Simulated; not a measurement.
# Simulated STM of Cr(100)-(3x1)-As, hollow site

Aim: Tersoff-Hamann images and vacuum spectra of Cr(100)-(3x1)-As, hollow site.

Method: plane-wave DFT, PBE, built-in PAW, in the first sound run; inputs show where later runs differ.

## 1. The structure

The cell holds 16 atoms: 15 Cr and 1 As. Cell: a = 8.640 Å, b = 2.880 Å, c = 24.426 Å, α = 90.0°, β = 90.0°, γ = 90.0°. Vacuum lies along c.

## 2. Relaxation

The structure is relaxed first, because levels and dipoles at a surface follow the positions of the outer atoms.

input.yaml reads:

```yaml
crystal:
  lattice:
    - [8.64, 0.0, 0.0]
    - [0.0, 2.88, 0.0]
    - [0.0, 0.0, 24.4259699877]
  atoms:
    - { symbol: Cr, position: [0.0, 0.0, 0.3479902745], spin: 2.0 }
    - { symbol: Cr, position: [0.33333333, 0.0, 0.3479902745], spin: 2.0 }
    - { symbol: Cr, position: [0.66666667, 0.0, 0.3479902745], spin: 2.0 }
    - { symbol: Cr, position: [0.16666667, 0.5, 0.406943921], spin: -2.0 }
    - { symbol: Cr, position: [0.5, 0.5, 0.406943921], spin: -2.0 }
    - { symbol: Cr, position: [0.83333333, 0.5, 0.406943921], spin: -2.0 }
    - { symbol: Cr, position: [0.0, 0.0, 0.4658975675], spin: 2.0 }
    - { symbol: Cr, position: [0.33333333, 0.0, 0.4658975675], spin: 2.0 }
    - { symbol: Cr, position: [0.66666667, 0.0, 0.4658975675], spin: 2.0 }
    - { symbol: Cr, position: [0.16666667, 0.5, 0.524851214], spin: -2.0 }
    - { symbol: Cr, position: [0.5, 0.5, 0.524851214], spin: -2.0 }
    - { symbol: Cr, position: [0.83333333, 0.5, 0.524851214], spin: -2.0 }
    - { symbol: Cr, position: [0.0, 0.0, 0.5838048604], spin: 2.0 }
    - { symbol: Cr, position: [0.33333333, 0.0, 0.5838048604], spin: 2.0 }
    - { symbol: Cr, position: [0.66666667, 0.0, 0.5838048604], spin: 2.0 }
    - { symbol: As, position: [0.1666666667, 0.5, 0.6520097255] }
magnetization:
  spin_polarized: true
kpoints:
  mp_grid: { grid: [4, 10, 1] }
hamiltonian:
  xc: pbe
scf:
  occupations: { method: fermi_dirac, width: 0.1 }
  convergence: { dr2_threshold: 1.0e-08 }
efield:
  axis: 3
  dipole_correction: true
  ramp_position: 0.97
  ramp_width: 0.06
relax:
  f_tol: 0.015
  max_steps: 90
  constraints: [{ sites: [0, 1, 2, 3, 4, 5] }]
output:
  write_potential: true
  write_density: true
  volumetric_format: npy
```

The run is started by

```sh
$ dft run input.yaml --threads 4 --pin off --max-ram 12288MiB --backend cpu --events-out ev --progress --plain --runs-dir out
```

Numbers of over 12 decimals in the logs are rounded to 6 here.

The log of the run:

```text
Engine: dft, aarch64-unknown-linux-gnu
Pseudopotentials: kind: paw
Pseudopotential: Cr, paw, valence charge 14, recommended cutoff 420 eV (normal), Cr.paw
Pseudopotential: As, paw, valence charge 15, recommended cutoff 420 eV (normal), As.paw
Functional definition: PBE
  parameter kappa = 0.804
  parameter beta = 0.066725
  exchange = pbe_x(kappa = kappa, mu = beta*pi^2/3)
  correlation = pbe_c(beta = beta)
Crystal: 16 atoms, lattice volume = 607.796 Å³
Basis set: ecut = 420 eV, 11917 PW (Γ), exchange–correlation on 120×40×360 points (8 copies of the dense FFT grid, shifted against one another)
Bands: 153, of which v1, the nominal top of the filled ones, is band 113 counted from 1 (112 counted from 0)
Symmetry: 4 space group operations
k-points: 18 of 40
Non-local potential: Cr, projectors of the file, l = 0: 3, l = 1: 2, l = 2: 3, l = 3: 1
Non-local potential: As, projectors of the file, l = 0: 2, l = 1: 2, l = 2: 3, l = 3: 1
PAW form: soft (Blöchl's): semilocal exchange-correlation on the pseudo side does not see the compensation charge
PAW one-centre angular grid: Cr, 590 points (default); XC on 64 Gauss nodes
PAW one-centre angular grid: As, 590 points (default); XC on 64 Gauss nodes
Initial density: superposition of atomic densities (neutral atoms: chi_scale 0, normalization atom)
Starting moments: Σ|m| = 30 μB on 15 of 16 sites
Initial wavefunctions: pseudopotential atomic-orbital guess
Functional: x = pbe(κ = 0.804, μ = 0.219515), c = pbe(β = 0.066725)
SCF iter   1: F=—  HF=-55542.588444 eV  |F-HF|=—  |Δ(HF+E_count)|=         —  Δρ=6.04e-2 (↑5.58e-2 ↓6.04e-2)  dr2=9.53e1  dr2_m=1.45e0  M=7.204 μB ∫|m|=23.344 μB  β_m=1.00  ethr=3.10e-3  p=-0.000 e·Å  D=-1.59e-7 V/Å  ΔV_dip=0.00 eV  dr2_dipole=7.33e-1  V_vac-E_F(+/−)=6.27/6.27 eV  ⟨swp⟩=9.1  Hψ=26116  notcnv=0
Mixer restart at iter 1: flushing history
efield: sawtooth ramp at fractional position 0.9700 (set: `efield.ramp_position`, or a place that a band, a saddle search or an elastic batch's reference lends), width 0.0600; the density the first Hamiltonian is built on has a dipole p = -0.000 e·Å; the dipole correction subtracts the counter field D = -1.59e-7 V/Å, which shifts the + side's vacuum level by +0.00 eV against the − side's; the planar-averaged density in the ramp window peaks in size at 1.4e-6 e/Å³
preconditioner: auto → LDOS  [metal: Δε(μ)=0.006 eV  Ē_g=4.949 eV  σ=0.100 eV  W_gap=0.01  n_scr=100 (ndim 8)  ℏωp=14.7 eV  f_vac=0.589  D(μ)=10.80/eV (n_scr^D=56)]
spin=Collinear: LDOS preconditioning applied to the charge; magnetization (m = ρ↑ − ρ↓) channel mixes plain (no charge-response kernel on spin).
SCF iter   2: F=—  HF=-55515.957262 eV  |F-HF|=—  |Δ(HF+E_count)|=    2.66e1  Δρ=2.33e-2 (↑1.66e-2 ↓2.33e-2)  dr2=1.27e1  dr2_m=4.90e-1  M=7.819 μB ∫|m|=25.353 μB  β_m=0.35  ethr=3.10e-3  p=-0.060 e·Å  D=-1.77e-2 V/Å  ΔV_dip=0.43 eV  dr2_dipole=1.84e-1  V_vac-E_F(+/−)=5.54/5.11 eV  ⟨swp⟩=3.1  Hψ=14459  notcnv=0  defer=69
density mixer auto → msr1: a metal under ldos (density of states about μ 2.23 of a free-electron gas's, 100 screened modes)
SCF iter   3: F=—  HF=-55513.708093 eV  |F-HF|=—  |Δ(HF+E_count)|=    2.25e0  Δρ=1.48e-2 (↑1.21e-2 ↓1.48e-2)  dr2=1.12e0  dr2_m=6.85e-1  M=8.306 μB ∫|m|=26.067 μB  β_m=0.60  ethr=3.10e-3  p=-0.084 e·Å  D=-2.49e-2 V/Å  ΔV_dip=0.61 eV  dr2_dipole=8.33e-3  V_vac-E_F(+/−)=5.01/4.40 eV  ⟨swp⟩=2.8  Hψ=9384  notcnv=0  defer=20
SCF iter   4: F=—  HF=-55514.063899 eV  |F-HF|=—  |Δ(HF+E_count)|=   3.56e-1  Δρ=5.89e-3 (↑5.57e-3 ↓5.89e-3)  dr2=5.30e-2  dr2_m=1.70e-1  M=9.141 μB ∫|m|=26.719 μB  β_m=0.80  ethr=4.98e-4  p=-0.082 e·Å  D=-2.45e-2 V/Å  ΔV_dip=0.60 eV  dr2_dipole=4.18e-3  V_vac-E_F(+/−)=4.55/3.95 eV  ⟨swp⟩=3.1  Hψ=9790  notcnv=0  defer=20
SCF iter   5: F=—  HF=-55514.820736 eV  |F-HF|=—  |Δ(HF+E_count)|=         —  Δρ=1.65e-2 (↑1.65e-2 ↓1.29e-2)  dr2=1.43e-1  dr2_m=1.18e0  M=10.787 μB ∫|m|=29.979 μB  β_m=1.00  ethr=2.36e-5  p=-0.091 e·Å  D=-2.71e-2 V/Å  ΔV_dip=0.66 eV  dr2_dipole=2.56e-4  V_vac-E_F(+/−)=4.50/3.84 eV  ⟨swp⟩=3.0  Hψ=12753  notcnv=0  defer=18  κ⁻¹=7.6e-4(r=3)
SCF iter   6: F=—  HF=-55514.591847 eV  |F-HF|=—  |Δ(HF+E_count)|=         —  Δρ=4.95e-3 (↑4.95e-3 ↓3.95e-3)  dr2=2.32e-1  dr2_m=5.13e-2  M=10.811 μB ∫|m|=30.461 μB  β_m=0.80  ethr=2.22e-5  p=-0.104 e·Å  D=-3.11e-2 V/Å  ΔV_dip=0.76 eV  dr2_dipole=3.48e-3  V_vac-E_F(+/−)=4.53/3.77 eV  ⟨swp⟩=3.0  Hψ=12814  notcnv=0  defer=24
SCF iter   7: F=—  HF=-55514.538914 eV  |F-HF|=—  |Δ(HF+E_count)|=   5.29e-2  Δρ=2.87e-3 (↑2.87e-3 ↓1.42e-3)  dr2=6.23e-2  dr2_m=1.81e-2  M=10.783 μB ∫|m|=30.166 μB  β_m=0.63  ethr=2.22e-5  p=-0.096 e·Å  D=-2.86e-2 V/Å  ΔV_dip=0.70 eV  dr2_dipole=2.84e-3  V_vac-E_F(+/−)=4.50/3.80 eV  ⟨swp⟩=2.7  Hψ=11428  notcnv=0  defer=31
SCF iter   8: F=—  HF=-55514.522679 eV  |F-HF|=—  |Δ(HF+E_count)|=   1.62e-2  Δρ=6.10e-4 (↑3.85e-4 ↓6.10e-4)  dr2=2.76e-3  dr2_m=1.15e-3  M=10.798 μB ∫|m|=30.174 μB  β_m=0.64  ethr=2.22e-5  p=-0.101 e·Å  D=-3.02e-2 V/Å  ΔV_dip=0.74 eV  dr2_dipole=3.17e-4  V_vac-E_F(+/−)=4.49/3.76 eV  ⟨swp⟩=2.1  Hψ=9978  notcnv=0  defer=31
SCF iter   9: F=—  HF=-55514.522443 eV  |F-HF|=—  |Δ(HF+E_count)|=   2.36e-4  Δρ=3.44e-4 (↑3.44e-4 ↓2.69e-4)  dr2=7.18e-4  dr2_m=4.50e-4  M=10.809 μB ∫|m|=30.203 μB  β_m=0.78  ethr=1.23e-6  p=-0.104 e·Å  D=-3.08e-2 V/Å  ΔV_dip=0.75 eV  dr2_dipole=5.51e-5  V_vac-E_F(+/−)=4.49/3.74 eV  ⟨swp⟩=3.0  Hψ=8568  notcnv=0  defer=31
SCF iter  10: F=—  HF=-55514.522649 eV  |F-HF|=—  |Δ(HF+E_count)|=   2.06e-4  Δρ=1.99e-4 (↑1.99e-4 ↓1.77e-4)  dr2=3.68e-4  dr2_m=1.14e-4  M=10.827 μB ∫|m|=30.247 μB  β_m=0.65  ethr=3.19e-7  p=-0.107 e·Å  D=-3.18e-2 V/Å  ΔV_dip=0.78 eV  dr2_dipole=3.82e-6  V_vac-E_F(+/−)=4.48/3.71 eV  ⟨swp⟩=2.2  Hψ=9536  notcnv=0  defer=31
SCF iter  11: F=—  HF=-55514.522570 eV  |F-HF|=—  |Δ(HF+E_count)|=   7.91e-5  Δρ=7.61e-5 (↑6.52e-5 ↓7.61e-5)  dr2=3.41e-5  dr2_m=2.02e-5  M=10.826 μB ∫|m|=30.248 μB  β_m=0.69  ethr=1.64e-7  p=-0.107 e·Å  D=-3.19e-2 V/Å  ΔV_dip=0.78 eV  dr2_dipole=4.98e-7  V_vac-E_F(+/−)=4.48/3.70 eV  ⟨swp⟩=2.8  Hψ=9481  notcnv=0  defer=31
SCF iter  12: F=—  HF=-55514.522568 eV  |F-HF|=—  |Δ(HF+E_count)|=   1.60e-6  Δρ=2.56e-5 (↑1.88e-5 ↓2.56e-5)  dr2=6.12e-6  dr2_m=1.72e-6  M=10.825 μB ∫|m|=30.245 μB  β_m=0.70  ethr=1.52e-8  p=-0.107 e·Å  D=-3.19e-2 V/Å  ΔV_dip=0.78 eV  dr2_dipole=4.36e-8  V_vac-E_F(+/−)=4.49/3.71 eV  ⟨swp⟩=3.1  Hψ=10658  notcnv=0  defer=31
[...]
SCF iter   4: F=—  HF=-55514.774485 eV  |F-HF|=—  |Δ(HF+E_count)|=   2.95e-5  Δρ=5.28e-5 (↑5.28e-5 ↓2.66e-5)  dr2=1.02e-5  dr2_m=7.35e-6  M=10.434 μB ∫|m|=28.518 μB  β_m=0.57  ethr=2.65e-8  p=-0.083 e·Å  D=-2.47e-2 V/Å  ΔV_dip=0.60 eV  dr2_dipole=4.77e-7  V_vac-E_F(+/−)=4.30/3.70 eV  ⟨swp⟩=2.0  Hψ=9454  notcnv=0  defer=29
SCF iter   5: F=—  HF=-55514.774487 eV  |F-HF|=—  |Δ(HF+E_count)|=   1.99e-6  Δρ=2.22e-5 (↑2.19e-5 ↓2.22e-5)  dr2=1.19e-6  dr2_m=2.37e-6  M=10.434 μB ∫|m|=28.512 μB  β_m=0.78  ethr=4.55e-9  p=-0.083 e·Å  D=-2.47e-2 V/Å  ΔV_dip=0.60 eV  dr2_dipole=3.06e-8  V_vac-E_F(+/−)=4.30/3.70 eV  ⟨swp⟩=3.0  Hψ=10977  notcnv=0  defer=29
SCF iter   6: F=—  HF=-55514.774490 eV  |F-HF|=—  |Δ(HF+E_count)|=   3.25e-6  Δρ=1.06e-5 (↑1.06e-5 ↓7.00e-6)  dr2=2.88e-6  dr2_m=9.00e-8  M=10.434 μB ∫|m|=28.510 μB  β_m=0.63  ethr=5.31e-10  p=-0.083 e·Å  D=-2.47e-2 V/Å  ΔV_dip=0.60 eV  dr2_dipole=6.07e-8  V_vac-E_F(+/−)=4.30/3.70 eV  ⟨swp⟩=3.0  Hψ=11724  notcnv=0  defer=29
SCF iter   7: F=—  HF=-55514.774490 eV  |F-HF|=—  |Δ(HF+E_count)|=   3.72e-7  Δρ=5.61e-6 (↑5.61e-6 ↓3.95e-6)  dr2=4.83e-7  dr2_m=6.27e-8  M=10.433 μB ∫|m|=28.508 μB  β_m=0.55  ethr=5.31e-10  p=-0.083 e·Å  D=-2.46e-2 V/Å  ΔV_dip=0.60 eV  dr2_dipole=1.06e-8  V_vac-E_F(+/−)=4.30/3.70 eV  ⟨swp⟩=2.0  Hψ=8784  notcnv=0  defer=29
SCF iter   8: F=—  HF=-55514.774490 eV  |F-HF|=—  |Δ(HF+E_count)|=   1.88e-8  Δρ=2.06e-6 (↑2.06e-6 ↓1.12e-6)  dr2=5.74e-8  dr2_m=7.51e-9  M=10.433 μB ∫|m|=28.508 μB  β_m=0.56  ethr=2.15e-10  p=-0.083 e·Å  D=-2.46e-2 V/Å  ΔV_dip=0.60 eV  dr2_dipole=1.93e-9  V_vac-E_F(+/−)=4.30/3.70 eV  ⟨swp⟩=2.3  Hψ=8110  notcnv=0  defer=29
SCF iter   9: F=—  HF=-55514.774490 eV  |F-HF|=—  |Δ(HF+E_count)|=   2.59e-8  Δρ=7.25e-7 (↑6.50e-7 ↓7.25e-7)  dr2=2.77e-9  dr2_m=2.13e-9  M=10.433 μB ∫|m|=28.508 μB  β_m=0.66  ethr=2.55e-11  p=-0.083 e·Å  D=-2.46e-2 V/Å  ΔV_dip=0.60 eV  dr2_dipole=1.82e-11  V_vac-E_F(+/−)=4.30/3.70 eV  ⟨swp⟩=3.2  Hψ=11446  notcnv=0  defer=29
SCF iter  10: F=-55514.774490 eV  HF=-55514.774490 eV  |F-HF|=6.19e-9  |Δ(HF+E_count)|=   6.43e-9  Δρ=3.76e-7 (↑3.76e-7 ↓3.01e-7)  dr2=6.74e-9  dr2_m=7.01e-11  M=10.433 μB ∫|m|=28.508 μB  ethr=1.23e-12  p=-0.083 e·Å  D=-2.46e-2 V/Å  ΔV_dip=0.60 eV  dr2_dipole=7.79e-10  V_vac-E_F(+/−)=4.30/3.70 eV  ⟨swp⟩=5.5  Hψ=31659  notcnv=0
SCF 6 converged in 10 iterations: F = -55514.774490 eV  dr2 = 6.74e-9
relax step   6: F+E_penalty+E_count = -55514.77448974 eV  Δ(F+E_penalty+E_count) = -2.505e-4 eV  max|allowed force component| = 2.063e-3 eV/Å  Δτ_max = 0.0078 Å  (10 SCF iters, accepted)
NSCF: frozen V_eff on 18 k-points
the band table was solved once a step of the walk had ended and its energy, with any forces and stress, was formed, with the checks that follow a solve (21921 applications of the Hamiltonian). They found nothing against the state; the energy, forces and stress were not computed again (output.eigenvalues in the input reference)
WARN: The output density's exchange-correlation potential varies sharply where the density is thin. Do not read a vacuum level from v_tot or v_xc, or from such a field of the output density. On a cell that repeats whose density bears no net charge and no dipole along the vacuum's axis use v_es (v_loc + v_h of the components); under efield.dipole_correction with no amplitude use v_es + v_field, which holds any externa [...]
SCF converged after 10 iterations
Magnetization: 10.4333 μB (117.7167 up, 107.2833 down)
Absolute magnetization: 28.5085 μB (∫|ρ↑−ρ↓|, with the PAW one-centre terms)
Spin contamination: 4.7008 ħ² per cell (⟨S²⟩ above its minimum at these occupations)
Per-site moments (μB) at R_I (Å): [(2.600012, 1.028838), (2.600012, 1.028838), (2.586056, 1.028838), (-1.515395, 1.028838), (-1.496390, 1.022615), (-1.496390, 1.022615), (1.250604, 1.029119), (1.250604, 1.029119), (1.188613, 1.022615), (-1.182212, 1.018154), (-1.252008, 0.997328), (-1.252008, 0.997328), (1.728108, 1.009097), (1.728108, 1.009097), (2.135332, 0.997328), (-0.039832, 1.033276)]
Free energy (F): -55514.774490 eV
Harris-Foulkes:  -55514.774490 eV  (|F-HF|=6.19e-9)
Internal energy: -55514.428689 eV  (E = F + TS)
E sigma→0 (E₀):  -55514.601589 eV
Entropy (-TS):   -0.345801 eV (-21.613 meV/atom)
Fermi energy:    3.313056 eV
Dipole field:    D = -0.024665 V/Å  (p = -0.082846 e·Å, saw-weighted, corrected)
Work function:   Φ+ = 4.3005 eV   Φ− = 3.6980 eV
Levels:          The Fermi level and band energies are counted from a zero that moves with the ramp; work functions are not
--- Per-component energies (eV) ---
  E_band       = -5834.327781
  E_kinetic    = 5240.672076
  E_local      = -370334.483971  (includes V_loc(G=0)·N_el)
  E_nonlocal   = 536.991930
  E_hartree    = 182428.160769
  E_xc         = -2167.144931
  E_vxc        = -2741.605172  (∫ρ·V_xc dr)
  E_paw        = -19779.951862  (= ΣΔE_a)
  E_vpaw       = -3389.120152  (= ΣTr[D̂ρ^β])
  E_aug_tail   = 0.005586  (compensation charges beyond the density's cutoff)
  E_efield     = 0.001022  (sawtooth field / dipole correction)
  E_vefield    = -3.113065  (∫n·V_field dr)
  E_ewald      = 148561.320693
  E_smearing   = -0.345801  (= −TS)
  E_closure    = 0.000000  (closes the sum)
  Σ components = -55514.774490   (vs F -55514.774490, Δ=0.00e0)
--- Forces (eV/Å), atoms counted from 1 ---
  atom   1  Cr     0.03333845     0.00000000     0.43460349
  atom   2  Cr    -0.03333845     0.00000000     0.43460349
  atom   3  Cr     0.00000000     0.00000000     0.39053878
  atom   4  Cr     0.00000000     0.00000000    -0.26983906
  atom   5  Cr    -0.02935906     0.00000000    -0.49643988
  atom   6  Cr     0.02935906     0.00000000    -0.49643988
  atom   7  Cr     0.00197067     0.00000000     0.00080863
  atom   8  Cr    -0.00197067     0.00000000     0.00080863
  atom   9  Cr     0.00000000     0.00000000     0.00082672
  atom  10  Cr     0.00000000     0.00000000    -0.00206310
  atom  11  Cr    -0.00013891     0.00000000     0.00074786
  atom  12  Cr     0.00013891     0.00000000     0.00074786
  atom  13  Cr     0.00158971     0.00000000     0.00104020
  atom  14  Cr    -0.00158971     0.00000000     0.00104020
  atom  15  Cr     0.00000000     0.00000000    -0.00032443
  atom  16  As     0.00000000     0.00000000    -0.00061565
  max |Σ_I F_I| component: 4.38e-5 eV/Å
--- Band table (eV; the first three rows and the last of 36) ---
  k-point 0 ↑: bands = [... 109 lower, 2.4196, 2.4667, 2.5473, 2.6285, 2.6503, 2.6657, 2.9247, 3.0408, ... 36 higher]
  k-point 1 ↑: bands = [... 109 lower, 2.3844, 2.4817, 2.5264, 2.6015, 2.6635, 2.6967, 2.8615, 2.8978, ... 36 higher]
  k-point 2 ↑: bands = [... 109 lower, 2.3564, 2.3607, 2.4356, 2.4753, 2.5306, 2.5657, 2.7533, 2.9125, ... 36 higher]
  k-point 17 ↓: bands = [... 109 lower, 4.0613, 4.1759, 4.1816, 4.2127, 4.2674, 4.2781, 4.3236, 4.3423, ... 36 higher]
--- Relaxed structure (6 steps of the walk, 5 accepted, 0 SCFs on fresh bases) ---
  F+E_penalty+E_count = -55514.77448974 eV   max|allowed force component| = 2.063e-3 eV/Å
  atoms:
    - { symbol: Cr, position: [1.666666665789407e-9, 0.0, 0.3479902745] }
    - { symbol: Cr, position: [0.333333, 0.0, 0.3479902745] }
    - { symbol: Cr, position: [0.666667, 0.0, 0.3479902745] }
    - { symbol: Cr, position: [0.166667, 0.5, 0.406943921] }
    - { symbol: Cr, position: [0.500000, 0.5, 0.406943921] }
    - { symbol: Cr, position: [0.833333, 0.5, 0.406943921] }
    - { symbol: Cr, position: [0.000148235, 0.0, 0.465998] }
    - { symbol: Cr, position: [0.333185, 0.0, 0.465998] }
    - { symbol: Cr, position: [0.666667, 0.0, 0.464821] }
    - { symbol: Cr, position: [0.166667, 0.5, 0.526967] }
    - { symbol: Cr, position: [0.501283, 0.5, 0.524896] }
    - { symbol: Cr, position: [0.832050, 0.5, 0.524896] }
    - { symbol: Cr, position: [-0.00557378, 0.0, 0.581956] }
    - { symbol: Cr, position: [0.338907, 0.0, 0.581956] }
    - { symbol: Cr, position: [0.666667, 0.0, 0.578747] }
    - { symbol: As, position: [0.166667, 0.5, 0.639656] }
```

The job ended after 15 min (4 threads of Arm Neoverse V2, shared host; peak memory 3.6 GiB).

The steps of the relaxation:

```csv
step,energy less that of the first step (eV),largest force component (eV/Å)
1,0.0000,1.1334
2,-0.2093,0.4348
3,-0.2462,0.1762
4,-0.2421,0.1904
5,-0.2517,0.0341
6,-0.2519,0.0021
```

Relaxation step 4 was tried and not accepted.

The run keeps the 4 symmetry operations that it works with, so distortions that break them were not tested.

The atoms that moved most (Å):

```csv
atom,dx,dy,dz,length
As16,0.000,0.000,-0.302,0.302
Cr15,0.000,0.000,-0.124,0.124
Cr14,0.048,0.000,-0.045,0.066
Cr13,-0.048,0.000,-0.045,0.066
Cr10,0.000,0.000,0.052,0.052
Cr9,0.000,0.000,-0.026,0.026
Cr11,0.011,0.000,0.001,0.011
Cr12,-0.011,0.000,0.001,0.011
```

Numbers from this step:

```yaml
energy_at_zero_smearing: -55514.6016 eV
total_moment: 10.43 μB
work_function_upper_face: 4.301 eV
work_function_lower_face: 3.698 eV
dipole_along_the_normal: -0.08285 e·Å
step_between_the_vacuum_levels: 0.6025 eV
```

Site moment by atom:

```csv
atom,site moment (μB)
Cr1,2.60
Cr2,2.60
Cr3,2.59
Cr4,-1.52
Cr5,-1.50
Cr6,-1.50
Cr7,1.25
Cr8,1.25
Cr9,1.19
Cr10,-1.18
Cr11,-1.25
Cr12,-1.25
Cr13,1.73
Cr14,1.73
Cr15,2.14
As16,-0.04
```

The relaxation took 6 steps and lowered the energy by 0.25 eV; the largest force on the free atoms ends at 0.0021 eV/Å.

The work function of the upper face is 4.30 eV.

[end of part 1 of 4]

[Logs are printed without paths, hosts, clocks, repeated set-up lines and the standing remarks that a program may print on its own settings, such as how far it seeks lower states.]

[Hosts, paths, dates, database ids (printed as entryN), source tags and the programs' standing remarks are cut or masked in the printed files.]
